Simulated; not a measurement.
# SiS2 (1T monolayer): the gap up the ladder of methods, part 2 of 2

Aim: the gap of SiS2 (1T monolayer) at several levels of theory on one structure, with the time that each takes.

Density functionals, hybrids and G0W0, plane waves, PAW. Known limits of the many-body steps: finite bands, screening cutoff and k mesh; no spin-orbit coupling in G0W0; screening cutoff under 40 eV in some runs; crude mesh.

So far. Step 5 (PBE0 on the 6×6×1 mesh): Over mesh and listed points the gap is 2.959 eV, from k = (0.150, 0.000, 0.000) to k = (0.500, 0.000, 0.000). The least direct gap found is 3.610 eV, at k = (0.500, 0.000, 0.000). On the 6×6×1 mesh alone the same run gives 2.971 eV, so that mesh misses an edge of PBE0: 2.971 − 2.959 = +0.012 eV. PBE0 against HSE06: 2.959 − 2.253 = +0.706 eV, with the same mesh, files and cutoff, and both edges at the same k points.

In doubt: masses and optical values from hybrid runs of this build are listed as unsure, which bears on the screening that GW takes from such a start.

### 7. G0W0@HSE06, 6×6×1 mesh, 242 empty bands, screening to 54 eV, PAW set soft_1 files

This step: G0W0 on HSE06, plane waves, PAW; PAW set soft_1.

File input.yaml:

```yaml
crystal:
  lattice:
    - [3.3007335423, 0.0, 0.0]
    - [-1.6503667711, 2.8585190987, 0.0]
    - [0.0, 0.0, 28.5]
  atoms:
    - { symbol: Si, position: [0.0, 0.0, 0.5] }
    - { symbol: S, position: [0.3333333333, 0.6666666667, 0.5464422457] }
    - { symbol: S, position: [0.6666666667, 0.3333333333, 0.4535577543] }
  periodic: [true, true, false]
kpoints:
  mp_grid: { grid: [6, 6, 1] }
hamiltonian:
  xc: hse06
  pseudopotentials: { kind: paw, paw: { folder: soft_1 } }
scf:
  occupations: { method: fixed }
gw:
  n_empty_bands: 242
  ecut_chi: 54.0
  qp_bands: [v2, c2]
  qp_kpoints: band_edges
  screening: { model: contour_deformation }
```

Launch:

```sh
$ dft run input.yaml --threads 4 --pin off --max-ram 17510MiB --backend cpu --events-out ev --progress --plain --runs-dir out
```

Numbers of over 12 decimals in the logs are rounded to 6 here.

Output:

```text
[...]
Crystal: 3 atoms, lattice volume = 268.903 Å³
Basis set: ecut = 420 eV, 5363 PW (Γ)
Bands: 12, of which v1, the nominal top of the filled ones, is band 8 counted from 1 (7 counted from 0)
Symmetry: 12 space group operations
[...]
k-points: 7 of 36
[...]
SCF iter   5: F=-2441.585083 eV  HF=-2441.585104 eV  |F-HF|=2.15e-5  |Δ(HF+E_count)|=   3.83e-3  Δρ=2.17e-4  dr2=8.84e-5  ethr=3.95e-7  ⟨swp⟩=6.4  Hψ=626  notcnv=0
[...]
1     9     -2.3970    -9.2297    -3.4775   -13.6095  0.8034    -1.4849    -1.4948  root
     1    10     -0.6115    -5.7363    -2.9387    -9.2392  0.8424    -0.0438    -0.0473  root
[...]
6     7     -8.2400   -17.8887     2.1435   -15.5033  0.7843    -8.4827    -8.4819  root
     6     8     -8.2400   -17.8887     2.1435   -15.5033  0.7843    -8.4827    -8.4819  root
     6     9     -2.9294    -9.0676    -3.2246   -13.1695  0.8051    -2.0428    -2.0521  root
     6    10      0.6093    -6.7460    -3.7145   -11.2040  0.8060     1.3590     1.3528  root
[key lines of the parts left out:]
Free energy (F): -2443.164060 eV
Fermi energy:    -7.093209 eV
```

Wall time 3 min (4 threads of Arm Neoverse V1, shared host); peak memory 2.7 GiB.

This step gave:

* bands summed: 250
* plane waves in the screening matrix: 197
* G0W0 gap over the corrected points: 3.236 eV
* k of the valence top: 0, 0.1667, 0
* k of the conduction bottom: 0, -0.5, 0
* starting gap on the mesh: 2.264 eV
* Z at the valence top: 0.7974
* Z at the conduction bottom: 0.8153
* least direct G0W0 gap over the corrected points: 3.896 eV

Over 5 of 7 irreducible mesh points the G0W0 gap is 3.236 eV, from k = (0.000, 0.167, 0.000) to k = (0.000, -0.500, 0.000). The HSE06 gap of this run on the mesh is 2.264 eV. The two states that bound the G0W0 gap lie that far apart at the start, so the correction of the gap is 3.236 − 2.264 = +0.972 eV. G0W0@HSE06 against G0W0@PBE with 250 bands (a further run, in the table below): 3.236 − 2.766 = +0.470 eV, with the same mesh, files and cutoffs, and both edges at the same k points.

### 8. All levels together

Each gap is the least one over the points named; times are wall times on shared hosts, not benchmarks. A G0W0 time includes the run's own self-consistent start. Runs with listed points see these and the mesh alone, so an edge that moves elsewhere is missed. Rows marked * are further runs, not shown as steps, whose inputs differ from the G0W0 step on the same start in the columns given; solver thresholds can differ too. Symmetry makes (0.500, 0.000, 0.000) and (0.000, -0.500, 0.000) one point.

```tsv
level	mesh	files, cutoff	bands summed, screening	points	gap (eV)	valence top	conduction bottom	least direct gap (eV)	time
PBE	6×6×1	soft_1 PAW, 420 eV	-	mesh and path	1.394	(0.150, 0.000, 0.000)	(0.500, 0.000, 0.000)	1.984	1.6 s
PBE+SOC	9×9×1	soft_1 PAW, 420 eV	-	mesh and path	1.395	(0.150, 0.000, 0.000)	(0.500, 0.000, 0.000)	1.984	15 s
HSE06	6×6×1	soft_1 PAW, 420 eV	-	mesh and listed points	2.253	(0.150, 0.000, 0.000)	(0.500, 0.000, 0.000)	2.892	37 s
PBE0	6×6×1	soft_1 PAW, 420 eV	-	mesh and listed points	2.959	(0.150, 0.000, 0.000)	(0.500, 0.000, 0.000)	3.610	33 s
G0W0@PBE*	6×6×1	soft_1 PAW, 420 eV	93, 27 eV	6 of 7 irreducible mesh points	2.697	(0.000, 0.167, 0.000)	(0.000, -0.500, 0.000)	3.358	9.1 s
G0W0@PBE*	6×6×1	soft_1 PAW, 420 eV	250, 54 eV	6 of 7 irreducible mesh points	2.766	(0.000, 0.167, 0.000)	(0.000, -0.500, 0.000)	3.405	34 s
G0W0@PBE	6×6×1	soft_1 PAW, 420 eV	529, 90 eV	6 of 7 irreducible mesh points	2.886	(0.000, 0.167, 0.000)	(0.000, -0.500, 0.000)	3.501	2.4 min
G0W0@PBE*	6×6×1	soft_1 PAW, 420 eV	965, 135 eV	6 of 7 irreducible mesh points	2.970	(0.000, 0.167, 0.000)	(0.000, -0.500, 0.000)	3.572	10 min
G0W0@PBE*	9×9×1	soft_1 PAW, 420 eV	250, 54 eV	9 of 12 irreducible mesh points	2.893	(0.000, 0.111, 0.000)	(0.000, 0.444, 0.000)	3.507	82 s
G0W0@PBE*	3×3×1	soft_1 PAW, 420 eV	250, 54 eV	2 of 3 irreducible mesh points	3.514	(0.000, 0.333, 0.000)	(0.000, 0.333, 0.000)	3.514	8.2 s
G0W0@HSE06	6×6×1	soft_1 PAW, 420 eV	250, 54 eV	5 of 7 irreducible mesh points	3.236	(0.000, 0.167, 0.000)	(0.000, -0.500, 0.000)	3.896	3 min
```

### 9. Summary of results

```yaml
pbe_over_mesh_and_path: 1.394 eV
pbe_soc_over_mesh_and_path: 1.395 eV
hse06_over_mesh_and_listed_points: 2.253 eV
pbe0_over_mesh_and_listed_points: 2.959 eV
g0w0_pbe_529_bands_6x6x1_over_6_of_7_irreducible_mesh_points: 2.886 eV
g0w0_hse06_over_5_of_7_irreducible_mesh_points: 3.236 eV
known_limits: finite bands, screening cutoff and k mesh; no spin-orbit coupling in G0W0; screening cutoff under 40 eV in some runs; crude mesh
```

In words: The rows run from 1.394 eV (PBE) to 3.514 eV (G0W0@PBE (250 bands, 3×3×1)). They differ in mesh, bands and screening cutoff of G0W0 and the points over which the gap was sought as well as in level, so only pairs that share these are like for like. HSE06 against PBE: 2.253 − 1.394 = +0.859 eV, with the same mesh, files and cutoff, and both edges at the same k points. PBE0 against HSE06: 2.959 − 2.253 = +0.706 eV, with the same mesh, files and cutoff, and both edges at the same k points. G0W0@HSE06 against G0W0@PBE with 250 bands: 3.236 − 2.766 = +0.470 eV, with the same mesh, files and cutoffs, and both edges at the same k points. G0W0@PBE (529 bands, 6×6×1) moves the gap of its own start on the mesh by 2.886 − 1.406 = +1.480 eV, between the same two levels. Over mesh and path, PBE puts the valence top at k = (0.150, 0.000, 0.000), where no G0W0 correction was computed. The G0W0 gap over the whole zone is therefore not known from this run; at its settings it can only be equal to or under the 2.886 eV found, and no correction is carried over from another point. For the start itself the gap is 1.394 eV over mesh and path and 1.406 eV on the mesh of the G0W0 run. G0W0@HSE06 moves the gap of its own start on the mesh by 3.236 − 2.264 = +0.972 eV, between the same two levels. Over mesh and listed points, HSE06 puts the valence top at k = (0.150, 0.000, 0.000), where no G0W0 correction was computed. The G0W0 gap over the whole zone is therefore not known from this run; at its settings it can only be equal to or under the 3.236 eV found, and no correction is carried over from another point. For the start itself the gap is 2.253 eV over mesh and listed points and 2.264 eV on the mesh of the G0W0 run. What spin-orbit coupling does to the G0W0 levels was not computed, so no sum with the G0W0 gap is formed. For G0W0@PBE: from 93 bands and 27 eV to 965 bands and 135 eV the gap moves by 2.970 − 2.697 = +0.273 eV (rung by rung 2.697, 2.766, 2.886, 2.970 eV); bands and screening cutoff rise together, so their parts are not told apart. A line in one over the bands through the two highest rungs gives 2.970 + (2.970 − 2.886) × 529 / (965 − 529) = 3.072 eV, and through the pair below 2.886 + (2.886 − 2.766) × 250 / (529 − 250) = 2.994 eV. The two differ by 0.078 eV, not under the 0.030 eV asked, so the law does not hold well over these rungs and the limit is not known. The other G0W0 rows are shown at one basis each (250 bands), so their distance from the limit is not known here. With the 9×9×1 mesh in place of the 6×6×1 mesh and all else as in the G0W0@PBE row with 250 bands, the gap differs by 2.893 − 2.766 = +0.127 eV, and that of the start by 1.494 − 1.406 = +0.088 eV; an edge lies at another k point, so this need not be the shift of one pair of states. With the 3×3×1 mesh in place of the 6×6×1 mesh and all else as in the G0W0@PBE row with 250 bands, the gap differs by 3.514 − 2.766 = +0.748 eV, and that of the start by 2.455 − 1.406 = +1.049 eV; an edge lies at another k point, so this need not be the shift of one pair of states. The G0W0 runs are scalar-relativistic. G0W0 is shown with one set of atomic data (soft_1 PAW), so the error from the files is not known here. A screening cutoff under 40 eV is crude: G0W0@PBE with 93 bands at 27 eV. The 3×3×1 mesh is crude for this cell: the images of its supercell lie only 10 Å apart.

[Paths, hosts, dates, memory and timing lines, banners, echoed tables and standing remarks are left out of the program output.]

[Logs are printed without paths, hosts, clocks, repeated set-up lines and the standing remarks that a program may print on its own settings, such as how far it seeks lower states.]

[Runs of the session that timed out or met a known fault of the program may be left out.]

[Cells called generated may have been cut or substituted from an entry of the Crystallography Open Database or the Materials Project.]

[Hosts, paths, dates, database ids (printed as entryN), source tags and the programs' standing remarks are cut or masked in the printed files.]
